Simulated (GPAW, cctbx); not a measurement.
## Bonding in MgTl as X-rays see it

Aim: compute the bonding part of the density of MgTl, find which reflections carry it, and see how it biases an ordinary refinement.

The structure was built from the caesium chloride structure type, with a starting volume within about 10 % of a database entry's, and then relaxed; it need not be the stable form. All numbers below are calculated.

### 1. Find the equilibrium geometry

The density hangs on the geometry, so cell and atoms are relaxed first, with the symmetry held. The cutoff is set higher than for the density because stress converges slowly with plane waves.

Settings: GPAW 26.7.0, PBE, 570 eV, 5×5×5 k-points, Fermi–Dirac width 0.1 eV, BFGS to 0.03 eV/Å.

```text
cell
1.0
     3.685237028    0.000000000    0.000000000
     0.000000000    3.685237028    0.000000000
     0.000000000    0.000000000    3.685237028
Mg Tl
1 1
Direct
0.000000000 0.000000000 0.000000000
0.500000000 0.500000000 0.500000000
```

```console
$ OMP_NUM_THREADS=1 mpirun -n 4 gpaw python run.py > gpaw.log
```

```text
BFGS:    0       -4.230599        0.011665
cell  3.6852 3.6852 3.6852  90.00 90.00 90.00
volume 50.049 A^3, largest force 0.000 eV/A, largest stress 0.07 GPa
```

The starting cell already met the threshold. After 0 steps the volume has changed by 0.0 % and the energy by 0.000 eV; the largest stress left is 0.07 GPa. It took 7.1 s on 4 cores of Arm Neoverse N1 (shared host), peak memory 0.6 GiB.

Relaxed structure: Pm-3m (no. 221), a = 3.6852 Å, b = 3.6852 Å, c = 3.6852 Å, α = 90.00°, β = 90.00°, γ = 90.00°.

| atom | mult. | x | y | z |
| --- | --- | --- | --- | --- |
| Tl1 | 1 | 1/2 | 1/2 | 1/2 |
| Mg1 | 1 | 0 | 0 | 0 |

### 2. The all-electron density

X-rays see the whole electron density, so the PAW density is rebuilt with its core regions. Subtracting spherical free atoms from the same code cancels the cores and leaves the deformation density Δρ, the part due to bonding.

Settings: PBE, 450 eV, 6×6×6 k-points, Fermi–Dirac width 0.1 eV; primitive cell of 2 atoms.

```console
$ OMP_NUM_THREADS=1 mpirun -n 4 gpaw python run.py > gpaw.log
```

```text
|iter:   1|       0s |   -4.270224 | -0.10 |       |
|iter:   2|       0s |   -4.258184 | -2.31 | -1.45 |
|iter:   3|       0s |   -4.188271 | -2.10 | -1.48 |
...
|iter:   6|       1s |   -4.189352c| -5.44 | -3.53 |
|iter:   7|       2s |   -4.189354c| -6.78 | -4.23c|
|iter:   8|       2s |   -4.189354c| -7.52c| -4.92c|
```

```text
grid (40, 40, 40)  electrons 93.000  moved by bonding 0.313 e
deformation density beyond 0.5 A of the nuclei: max 0.016, min -0.035 e/A^3
atom        x       y       z   Voronoi charge  moment
Tl1    0.5000  0.5000  0.5000     -0.121       0.00
Mg2    0.0000  0.0000  0.0000      0.121       0.00
mean inner potential of superposed free atoms 16.768 V
total magnetic moment 0.000 muB
```

Deformation density in a plane through the shortest contact of the Tl atom at the origin, in 0.01 e/Å³ (clipped at ±99); x from -1.6 to 4.8 Å, y from 2.4 down to -2.4 Å:

```text
 -3   0   1   0  -2  -3  -1  -2  -3  -1   1   1  -2  -3  -2  -3
  0   1   1   1   0  -1  -2  -2  -1   0   1   1   1   0  -1   0
  1   1   1   1   1   1   0   0   0   0   0   1   1   2   1   1
  1   1   1   1   1   1   1   1   1   0  -1  -1  -1   0   1   1
  1   1  -1  -3  -3  -2   1   1   0  -1  -3  -3  -3  -2   0   1
  1   1  -3   0   .  -2  -1   2   0  -2  -2   .   0  -3  -1   1
  1   1  -3   .   .  -3  -2   2   0  -3   0   .   .  -3  -1   1
  1   1  -3  -3   .  -2  -1   1   0  -2  -2   .   0  -3  -1   1
  1   1   0  -3  -3  -3   1   1   1  -1  -3  -3  -3  -2   0   1
  1   1   2   1   1   1   1   1   1   1   0  -1  -1  -1   0   1
  0   0   1   1   1   1   1   1   1   1   1   1   1   0   0   0
 -2  -3  -2  -1   0   1   1   1  -1  -1   1   1   1   1  -1  -2
 -3  -1  -2  -3  -1   1   1  -3  -2  -3  -3   0   1   0  -2  -3
```

Atoms in or within 0.15 Å of the plane: Tl (0.0, 0.0), Mg (3.2, 0.0) Å. Dots mark points within about 0.45 Å of a nucleus; large values next to them are atomic features.

Tl gains most (-0.12 e) and Mg loses most (+0.12 e), as electronegativity suggests. Along the shortest contact from the Tl atom at the map's origin, Tl–Mg at 3.19 Å, Δρ is +0.01 e/Å³ at the midpoint: little piles up between the atoms, as is usual in a metallic crystal, which this run finds. Point values carry grid noise of about 0.01 e/Å³. The run needed 8 iterations, 7.8 s.

### 3. From the density to structure factors

The Fourier components of Δρ, added to those of the free atoms, give the static X-ray structure factors; the Mott–Bethe relation turns them into the Fourier components V of the potential that fast electrons feel.

```text
static structure factors of the conventional cell: F in electrons, V (Mott-Bethe) in volts
   h  k  l      d  |F| table  |F| free   |F| DFT   change   |V| free  |V| DFT  change %
   0  1  0  3.6852    64.300    64.250    64.333    0.083     5.908    5.805     -1.7
   0  1  1  2.6058    78.349    78.317    78.156   -0.161     9.131    9.231      1.1
   1  1  1  2.1277    57.731    57.718    57.672   -0.047     4.677    4.697      0.4
   0  2  0  1.8426    70.943    70.883    70.842   -0.041     6.877    6.890      0.2
   0  2  1  1.6481    53.313    53.306    53.280   -0.026     3.904    3.910      0.2
   1  2  1  1.5045    65.655    65.592    65.633    0.041     5.681    5.673     -0.1
   0  2  2  1.3029    61.516    61.456    61.500    0.044     4.904    4.897     -0.1
   1  2  2  1.2284    47.523    47.518    47.532    0.014     2.969    2.967     -0.1
   0  3  0  1.2284    47.523    47.518    47.528    0.010     2.969    2.967     -0.0
   0  3  1  1.1654    58.125    58.073    58.098    0.024     4.344    4.341     -0.1
   1  3  1  1.1111    45.446    45.444    45.459    0.015     2.663    2.662     -0.1
   2  2  2  1.0638    55.270    55.230    55.243    0.013     3.915    3.913     -0.0
   0  3  2  1.0221    43.696    43.695    43.710    0.015     2.421    2.420     -0.1
   1  3  2  0.9849    52.820    52.790    52.795    0.005     3.572    3.572     -0.0
```

The largest X-ray change is -0.16 e on 011, 0.2 % of |F|. For electrons V goes as (Z − F)/g², so a change of F counts against Z − F, which is small at low angle and wherever the atoms' terms cancel: |V| of 010 moves by -1.7 % (5.91 to 5.80 V) against +0.1 % in |F|. The last three rows change by 0.01 e or less, against 0.16 e at the top: the effect is concentrated at low angle. The tabulated Hartree–Fock atoms differ from the free DFT atoms by up to 0.06 e, so the choice of reference atom matters too.

### 4. The functional ladder

The same geometry is run with other functionals, to see whether the bonding signal is larger than the spread between approximations. Free atoms are LDA for LDA and PBE otherwise; meta-GGAs and hybrids keep PBE cores. Any other changed setting is in the row's label.

```csv
run,ΔF 011 (e),ΔF 010 (e),ΔF 111 (e),q(Tl) (e),moved (e),time
PBE,-0.161,+0.083,-0.047,-0.121,0.313,7.8 s
LDA,-0.158,+0.091,-0.052,-0.133,0.311,7.3 s
revPBE,-0.162,+0.089,-0.044,-0.125,0.324,7.9 s
r2SCAN,-0.162,+0.117,-0.044,-0.156,0.357,14 s
PBE 300 eV,-0.166,+0.079,-0.051,-0.120,0.350,6.6 s
PBE 650 eV,-0.160,+0.083,-0.046,-0.121,0.313,11 s
PBE 2×2×2,-0.168,+0.082,-0.059,-0.122,0.320,6.7 s
PBE 150 eV (unsound),-0.233,+0.049,-0.140,-0.114,0.447,5.8 s
```

At the base's settings ΔF(011) spans -0.162 to -0.158 e, a spread of 2 % of the PBE value; over the three listed reflections the spread is at most 41 %, so the sign holds and the size hangs on the functional. The run marked unsound (cutoff far too low) misses ΔF(011) by 0.072 e. Times are from shared hosts.

### 5. Refining ordinary atoms against data with bonding

Routine crystallography fits spherical atoms. To see the bias, intensities are simulated from tabulated atoms plus the DFT change ΔF, so that bonding alone can misfit (1742 reflections of the full sphere, merged to the counts below, to 0.5 Å, 1 % proportional noise plus counting noise, assumed isotropic U as listed, Δρ smeared by the mean U) and refined with cctbx over different ranges.

| range | data | R1 | GooF | U Tl1 (true 0.0038) | U Mg1 (true 0.0074) | largest shift (Å) | Δρ max, min (e/Å³) |
| --- | --- | --- | --- | --- | --- | --- | --- |
| all data | 68 | 0.0014 | 0.97 | 0.0038 | 0.0073 | 0.0000 | 0.14, -0.16 |
| low resolution, d > 0.84 | 20 | 0.0015 | 1.10 | 0.0038 | 0.0074 | 0.0000 | 0.06, -0.09 |
| high order, d < 0.75 | 44 | 0.0013 | 0.91 | 0.0038 | 0.0073 | 0.0000 | 0.15, -0.12 |
| occupancies free, d > 0.7 | 30 | 0.0014 | 1.03 | 0.0038 | 0.0078 | 0.0000 | 0.07, -0.13 |

With all data GooF is 0.97, so at this noise the bonding hardly shows; the top residual peak, near noise level, lies 0.54 Å from Mg and 2.65 Å from Tl. No U is off by more than 3 s.u. at low resolution. Symmetry fixes every coordinate, so the shifts are zero by construction. With Tl1 held at 1 and the scale free, the other occupancies refine to Mg1 1.008(0.006), within three s.u. of full.

### 6. Answer

Bonding moves 0.31 e in the primitive cell of MgTl and changes the structure factors of the conventional cell in the table above by at most 0.16 e (011, 0.2 %). The shortest bond, Tl–Mg, has Δρ = +0.01 e/Å³ at its midpoint, with no localised bond charge. At the base's settings ΔF(011) spans -0.162 to -0.158 e, a spread of 2 % of the PBE value; over the three listed reflections the spread is at most 41 %, so the sign holds and the size hangs on the functional. With all data GooF is 0.97, so at this noise the bonding hardly shows. Limits: static density, frozen cores, no spin–orbit coupling.

[Outputs are excerpts: Python notices, other lines and further rows are left out; steps that failed or that the build refused (PBEsol, TPSS) are not shown.]

[Logs are printed without paths, hosts, clocks, repeated set-up lines and the standing remarks that a program may print on its own settings, such as how far it seeks lower states.]
